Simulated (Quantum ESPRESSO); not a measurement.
# Carriers in Ga4AsP3 (ordered alloy, x = 0.75, cubic ordering, run in its primitive cell, cell built by hand), part 2 of 7

Wanted: the gap, valleys, effective masses and constant-relaxation-time transport of Ga4AsP3 (ordered alloy, x = 0.75, cubic ordering, run in its primitive cell, cell built by hand).

Quantum ESPRESSO 7.5; DFT PBEsol, scalar-relativistic, plane waves, GBRV ultrasoft pseudopotentials.

So far, gap on the ground-state mesh (eV): step 2 (a first look on a coarse mesh) 1.38.

The structure was built from a prototype and need not be the compound's stable phase.

**3. Relaxation**

Gaps and masses hang on the geometry, which is therefore relaxed at this level first.

Contents of relax.in:

```
 &control
    calculation='vc-relax',
    prefix='x',
    outdir='./tmp',
    pseudo_dir='./pseudo',
    tprnfor=.true.,
    tstress=.true.,
    forc_conv_thr=2.0d-05,
    etot_conv_thr=1.0d-07,
    nstep=40,
 /
 &system
    ibrav=0,
    nat=8,
    ntyp=3,
    ecutwfc=45.0,
    ecutrho=270.0,
    occupations='fixed',
    nbnd=50,
 /
 &electrons
    conv_thr=1.0d-11,
    mixing_beta=0.7,
    electron_maxstep=100,
 /
 &ions
 /
 &cell
    press_conv_thr=0.1,
 /
ATOMIC_SPECIES
 P      30.9738  P.upf
 As     74.9216  As.upf
 Ga     69.7230  Ga.upf
CELL_PARAMETERS angstrom
     5.501500000    0.000000000    0.000000000
     0.000000000    5.501500000    0.000000000
     0.000000000    0.000000000    5.501500000
ATOMIC_POSITIONS crystal
 P      0.000000000   0.000000000   0.500000000
 P      0.000000000   0.500000000   0.000000000
 P      0.500000000   0.000000000   0.000000000
 As     0.500000000   0.500000000   0.500000000
 Ga     0.250000000   0.250000000   0.750000000
 Ga     0.250000000   0.750000000   0.250000000
 Ga     0.750000000   0.250000000   0.250000000
 Ga     0.750000000   0.750000000   0.750000000
K_POINTS automatic
 4 4 4 0 0 0
```

Command:

```
$ OMP_NUM_THREADS=1 mpirun -n 4 pw.x -nk 4 -in relax.in > relax.out
```

Log:

```text
[banner, memory and clock lines left out]
Program PWSCF v.7.5

     Message from routine setup:
     using ibrav=0 with symmetry is DISCOURAGED, use correct ibrav instead

     G-vector sticks info

     bravais-lattice index     =            0
     lattice parameter (alat)  =      10.3963  a.u.
     unit-cell volume          =    1123.6730 (a.u.)^3
     number of atoms/cell      =            8
     number of atomic types    =            3
     number of electrons       =        96.00
     number of Kohn-Sham states=           50
     kinetic-energy cutoff     =      45.0000  Ry
     charge density cutoff     =     270.0000  Ry
     scf convergence threshold =      1.0E-11
     mixing beta               =       0.7000
     number of iterations used =            8  plain     mixing
     energy convergence thresh.=      1.0E-07
     force convergence thresh. =      2.0E-05
     press convergence thresh. =      1.0E-01
     Exchange-correlation= SLA  PW   PSX  PSC
                           (   1   4  10   8   0   0   0)
     nstep                     =           40

     celldm(1)=  10.396328  celldm(2)=   0.000000  celldm(3)=   0.000000
     celldm(4)=   0.000000  celldm(5)=   0.000000  celldm(6)=   0.000000

     crystal axes: (cart. coord. in units of alat)
               a(1) = (   1.000000   0.000000   0.000000 )
               a(2) = (   0.000000   1.000000   0.000000 )
               a(3) = (   0.000000   0.000000   1.000000 )

     reciprocal axes: (cart. coord. in units 2 pi/alat)
               b(1) = (  1.000000  0.000000  0.000000 )
               b(2) = (  0.000000  1.000000  0.000000 )
               b(3) = (  0.000000  0.000000  1.000000 )

     PseudoPot. # 1 for P  read from file:
     ./pseudo/P.upf
     Pseudo is Ultrasoft + core correction, Zval =  5.0
     Using radial grid of  903 points,  6 beta functions with:
                l(1) =   0
                l(2) =   0
                l(3) =   1
                l(4) =   1
                l(5) =   2
                l(6) =   2
     Q(r) pseudized with  8 coefficients,  rinner =    1.300   1.300   1.300
                                                       1.300   1.300

     PseudoPot. # 2 for As read from file:
     ./pseudo/As.upf
     Pseudo is Ultrasoft + core correction, Zval =  5.0
     Using radial grid of  875 points,  6 beta functions with:
                l(1) =   0
                l(2) =   0
                l(3) =   1
                l(4) =   1
                l(5) =   2
                l(6) =   2
     Q(r) pseudized with  8 coefficients,  rinner =    1.300   1.300   1.300
                                                       1.300   1.300

     PseudoPot. # 3 for Ga read from file:
     ./pseudo/Ga.upf
     Pseudo is Ultrasoft + core correction, Zval = 19.0
     Using radial grid of  871 points,  6 beta functions with:
                l(1) =   0
                l(2) =   0
                l(3) =   1
                l(4) =   1
[...]
Q(r) pseudized with  8 coefficients,  rinner =    1.250   1.250   1.250
                                                       1.250   1.250

     atomic species   valence    mass     pseudopotential
     P                 5.00    30.97380     P ( 1.00)
     As                5.00    74.92160     As( 1.00)
     Ga               19.00    69.72300     Ga( 1.00)

     24 Sym. Ops. (no inversion) found

   Cartesian axes

     site n.     atom                  positions (alat units)
         1        P      tau(   1) = (   0.0000000   0.0000000   0.5000000  )
         2        P      tau(   2) = (   0.0000000   0.5000000   0.0000000  )
         3        P      tau(   3) = (   0.5000000   0.0000000   0.0000000  )
         4        As     tau(   4) = (   0.5000000   0.5000000   0.5000000  )
         5        Ga     tau(   5) = (   0.2500000   0.2500000   0.7500000  )
         6        Ga     tau(   6) = (   0.2500000   0.7500000   0.2500000  )
         7        Ga     tau(   7) = (   0.7500000   0.2500000   0.2500000  )
         8        Ga     tau(   8) = (   0.7500000   0.7500000   0.7500000  )

     number of k points=    10
                       cart. coord. in units 2pi/alat
        k(    1) = (   0.0000000   0.0000000   0.0000000), wk =   0.0312500
        k(    2) = (   0.0000000   0.0000000   0.2500000), wk =   0.1875000
        k(    3) = (   0.0000000   0.0000000  -0.5000000), wk =   0.0937500
        k(    4) = (   0.0000000   0.2500000   0.2500000), wk =   0.3750000
        k(    5) = (   0.0000000   0.2500000  -0.5000000), wk =   0.3750000
        k(    6) = (   0.0000000  -0.5000000  -0.5000000), wk =   0.0937500
        k(    7) = (   0.2500000   0.2500000   0.2500000), wk =   0.2500000
        k(    8) = (   0.2500000   0.2500000  -0.5000000), wk =   0.3750000
        k(    9) = (   0.2500000  -0.5000000  -0.5000000), wk =   0.1875000
        k(   10) = (  -0.5000000  -0.5000000  -0.5000000), wk =   0.0312500

     Dense  grid:    84247 G-vectors     FFT dimensions: (  60,  60,  60)

     Smooth grid:    45817 G-vectors     FFT dimensions: (  45,  45,  45)

     Initial potential from superposition of free atoms

     starting charge      91.9993, renormalised to      96.0000
     Starting wfcs are   64 randomized atomic wfcs

     per-process dynamical memory:    82.9 Mb

     Self-consistent Calculation

     iteration #  1     ecut=    45.00 Ry     beta= 0.70
     Davidson diagonalization with overlap
     ethr =  1.00E-02,  avg # of iterations =  3.3

     total energy              =   -1728.64036994 Ry
     estimated scf accuracy    <      27.34559373 Ry

     iteration #  2     ecut=    45.00 Ry     beta= 0.70
     Davidson diagonalization with overlap
     ethr =  1.00E-02,  avg # of iterations =  3.2

     total energy              =   -1743.70174935 Ry
     estimated scf accuracy    <      27.01571791 Ry

     iteration #  3     ecut=    45.00 Ry     beta= 0.70
     Davidson diagonalization with overlap
     ethr =  1.00E-02,  avg # of iterations =  2.8

     total energy              =   -1746.55152679 Ry
     estimated scf accuracy    <       1.86365857 Ry

     iteration #  4     ecut=    45.00 Ry     beta= 0.70
     Davidson diagonalization with overlap
     ethr =  1.94E-03,  avg # of iterations =  2.0

     total energy              =   -1746.53020481 Ry
     estimated scf accuracy    <       0.39168527 Ry

     iteration #  5     ecut=    45.00 Ry     beta= 0.70
     Davidson diagonalization with overlap
     ethr =  4.08E-04,  avg # of iterations =  2.7

     total energy              =   -1746.60051443 Ry
     estimated scf accuracy    <       0.01209374 Ry

[...]
Using radial grid of  871 points,  6 beta functions with:
                l(1) =   0
                l(2) =   0
                l(3) =   1
                l(4) =   1
                l(5) =   2
                l(6) =   2
     Q(r) pseudized with  8 coefficients,  rinner =    1.250   1.250   1.250
[...]
atomic species   valence    mass     pseudopotential
     P                 5.00    30.97380     P ( 1.00)
     As                5.00    74.92160     As( 1.00)
     Ga               19.00    69.72300     Ga( 1.00)

     24 Sym. Ops. (no inversion) found

   Cartesian axes

     site n.     atom                  positions (alat units)
         1        P      tau(   1) = (   0.0000000   0.0000000   0.4984930  )
         2        P      tau(   2) = (   0.0000000   0.4984930   0.0000000  )
         3        P      tau(   3) = (   0.4984930   0.0000000   0.0000000  )
         4        As     tau(   4) = (   0.4984930   0.4984930   0.4984930  )
         5        Ga     tau(   5) = (   0.2447275   0.2447275   0.7522584  )
         6        Ga     tau(   6) = (   0.2447275   0.7522584   0.2447275  )
         7        Ga     tau(   7) = (   0.7522584   0.2447275   0.2447275  )
         8        Ga     tau(   8) = (   0.7522584   0.7522584   0.7522584  )

     number of k points=    10
                       cart. coord. in units 2pi/alat
        k(    1) = (   0.0000000   0.0000000   0.0000000), wk =   0.0312500
        k(    2) = (   0.0000000   0.0000000   0.2507558), wk =   0.1875000
        k(    3) = (   0.0000000   0.0000000  -0.5015116), wk =   0.0937500
        k(    4) = (   0.0000000   0.2507558   0.2507558), wk =   0.3750000
        k(    5) = (   0.0000000   0.2507558  -0.5015116), wk =   0.3750000
        k(    6) = (   0.0000000  -0.5015116  -0.5015116), wk =   0.0937500
        k(    7) = (   0.2507558   0.2507558   0.2507558), wk =   0.2500000
        k(    8) = (   0.2507558   0.2507558  -0.5015116), wk =   0.3750000
        k(    9) = (   0.2507558  -0.5015116  -0.5015116), wk =   0.1875000
        k(   10) = (  -0.5015116  -0.5015116  -0.5015116), wk =   0.0312500

     Dense  grid:    83599 G-vectors     FFT dimensions: (  60,  60,  60)

     Smooth grid:    45385 G-vectors     FFT dimensions: (  45,  45,  45)

     Initial potential from superposition of free atoms

     starting charge      91.9993, renormalised to      96.0000
     Starting wfcs are   64 randomized atomic wfcs

     per-process dynamical memory:    90.9 Mb

     Self-consistent Calculation

[...]
c_bands:  1 eigenvalues not converged
     c_bands:  1 eigenvalues not converged
[...]
total energy              =   -1746.61007076 Ry
[...]
iteration # 11     ecut=    45.00 Ry     beta= 0.70
     Davidson diagonalization with overlap
     ethr =  1.29E-09,  avg # of iterations =  3.5

     total energy              =   -1746.61007072 Ry
     estimated scf accuracy    <       0.00000037 Ry

     iteration # 12     ecut=    45.00 Ry     beta= 0.70
     Davidson diagonalization with overlap
     ethr =  3.81E-10,  avg # of iterations =  3.7

     total energy              =   -1746.61007084 Ry
     estimated scf accuracy    <       0.00000005 Ry

     iteration # 13     ecut=    45.00 Ry     beta= 0.70
     Davidson diagonalization with overlap
     ethr =  5.01E-11,  avg # of iterations =  4.4

     total energy              =   -1746.61007085 Ry
     estimated scf accuracy    <          2.1E-09 Ry

     iteration # 14     ecut=    45.00 Ry     beta= 0.70
     Davidson diagonalization with overlap
     ethr =  2.23E-12,  avg # of iterations =  5.7

     total energy              =   -1746.61007086 Ry
     estimated scf accuracy    <          1.5E-10 Ry

     iteration # 15     ecut=    45.00 Ry     beta= 0.70
     Davidson diagonalization with overlap
     ethr =  1.60E-13,  avg # of iterations =  6.2

     total energy              =   -1746.61007086 Ry
     estimated scf accuracy    <          8.0E-12 Ry

     iteration # 16     ecut=    45.00 Ry     beta= 0.70
     Davidson diagonalization with overlap
     ethr =  1.00E-13,  avg # of iterations =  1.3

     total energy              =   -1746.61007086 Ry
     estimated scf accuracy    <          2.1E-12 Ry

     iteration # 17     ecut=    45.00 Ry     beta= 0.70
     Davidson diagonalization with overlap
     ethr =  1.00E-13,  avg # of iterations =  1.0

     total energy              =   -1746.61007086 Ry
     estimated scf accuracy    <          1.3E-13 Ry

     iteration # 18     ecut=    45.00 Ry     beta= 0.70
     Davidson diagonalization with overlap
     ethr =  1.00E-13,  avg # of iterations =  1.0

     End of self-consistent calculation

          k = 0.0000 0.0000 0.0000 (  5695 PWs)   bands (ev):

[...]
k = 0.0000 0.0000 0.2508 (  5662 PWs)   bands (ev):

[...]
k = 0.0000 0.0000-0.5015 (  5702 PWs)   bands (ev):

[...]
9.5501   9.7500

          k = 0.0000 0.2508 0.2508 (  5670 PWs)   bands (ev):

[...]
9.6097  10.2411

          k = 0.0000 0.2508-0.5015 (  5676 PWs)   bands (ev):

[...]
10.6534  10.9242

          k = 0.0000-0.5015-0.5015 (  5656 PWs)   bands (ev):

[...]
10.4968  10.4973

          k = 0.2508 0.2508 0.2508 (  5674 PWs)   bands (ev):

[...]
9.5069   9.8576

          k = 0.2508 0.2508-0.5015 (  5692 PWs)   bands (ev):

[...]
10.0961  10.2581

          k = 0.2508-0.5015-0.5015 (  5684 PWs)   bands (ev):

[...]
-3.2903  -3.0030  -2.9913  -2.9913   1.2128   1.4199   1.4379   1.4379
     5.1218   5.2950   5.2950   5.4476   6.2224   6.3596   6.5991   6.5991
    10.0304  10.0306

          k =-0.5015-0.5015-0.5015 (  5616 PWs)   bands (ev):

   -86.3180 -86.3178 -86.3178 -86.3178 -86.3084 -86.3084 -86.3084 -86.3081
   -86.3081 -86.3081 -86.3081 -86.3081  -7.0429  -7.0344  -7.0344  -7.0344
    -6.9273  -6.9273  -6.9263  -6.9263  -6.9263  -6.9228  -6.9228  -6.9228
    -6.8458  -6.8458  -6.8458  -6.8441  -6.8441  -6.8441  -6.8427  -6.8427
    -3.2050  -2.8969  -2.8969  -2.8969   0.7074   0.9509   0.9509   0.9509
     6.2691   6.2691   6.3911   6.3911   6.3911   6.7239   6.7239   6.7239
     9.0413   9.0722

     highest occupied, lowest unoccupied level (ev):     7.6458    8.7886

!    total energy              =   -1746.61007086 Ry
     estimated scf accuracy    <          5.9E-14 Ry

     The total energy is the sum of the following terms:
     one-electron contribution =   -1593.66623097 Ry
     hartree contribution      =     829.55563318 Ry
     xc contribution           =    -241.05259785 Ry
     ewald contribution        =    -741.44687521 Ry

     convergence has been achieved in  18 iterations

     Forces acting on atoms (cartesian axes, Ry/au):

     atom    1 type  1   force =     0.00000000    0.00000000    0.00000000
     atom    2 type  1   force =     0.00000000    0.00000000    0.00000000
     atom    3 type  1   force =     0.00000000    0.00000000    0.00000000
     atom    4 type  2   force =     0.00000000    0.00000000    0.00000000
     atom    5 type  3   force =     0.00000338    0.00000338   -0.00000338
     atom    6 type  3   force =     0.00000338   -0.00000338    0.00000338
     atom    7 type  3   force =    -0.00000338    0.00000338    0.00000338
     atom    8 type  3   force =    -0.00000338   -0.00000338   -0.00000338

     Total force =     0.000012     Total SCF correction =     0.000000

     Computing stress (Cartesian axis) and pressure

          total   stress  (Ry/bohr**3)                   (kbar)     P=       -0.15
  -0.00000099   0.00000000   0.00000000           -0.15        0.00        0.00
   0.00000000  -0.00000099   0.00000000            0.00       -0.15        0.00
   0.00000000   0.00000000  -0.00000099            0.00        0.00       -0.15

     XML data file, charge density, pseudopotentials, collected wavefunctions
```

The job ended after 4.1 min (4 MPI ranks of Arm Neoverse V1, shared host; peak memory 0.21 GiB; 16 min of CPU time).

The steps of the relaxation:

```tsv
step	energy less that of the first step (eV)	largest force (eV/Å)	volume (Å³)
1	0.0000	0.6926	166.51
2	-0.0345	0.4600	166.00
3	-0.0604	0.1186	165.21
4	-0.0622	0.0032	164.96
5	-0.0622	0.0008	164.98
6	-0.0622	0.0002	165.01
7	-0.0622	0.0001	165.01
8	-0.0577	0.0002	165.01
```

```tsv
conventional cell, symmetrised	before	after	change
a (Å)	5.501	5.485	-0.3 %
b (Å)	5.501	5.485	-0.3 %
c (Å)	5.501	5.485	-0.3 %
volume (Å³/atom)	20.81	20.63	-0.9 %
```

The atoms that moved most (Å, as changes of fractional coordinates times the final cell):

```tsv
atom	dx	dy	dz	length
Ga8	0.025	0.025	0.025	0.043
Ga7	0.025	-0.025	-0.025	0.043
Ga6	-0.025	0.025	-0.025	0.043
Ga5	-0.025	-0.025	0.025	0.043
```

Numbers from this step:

```yaml
free_energy: -23763.8406 eV
energy_per_atom: -2970.4801 eV
volume_per_atom: 20.63 Å³
pressure: -0.015 GPa
gap_on_the_ground_state_mesh: 1.143 eV
```

The relaxation ends with a largest force of 1.5e-4 eV/Å.

(Part 2 of 7 ends here.)

[Launcher and loader lines and one remark on files are left out of these logs.]

[Logs are printed without paths, hosts, clocks, repeated set-up lines and the standing remarks that a program may print on its own settings, such as how far it seeks lower states.]

[Hosts, paths, dates, database ids (printed as entryN), source tags and the programs' standing remarks are cut or masked in the printed files.]
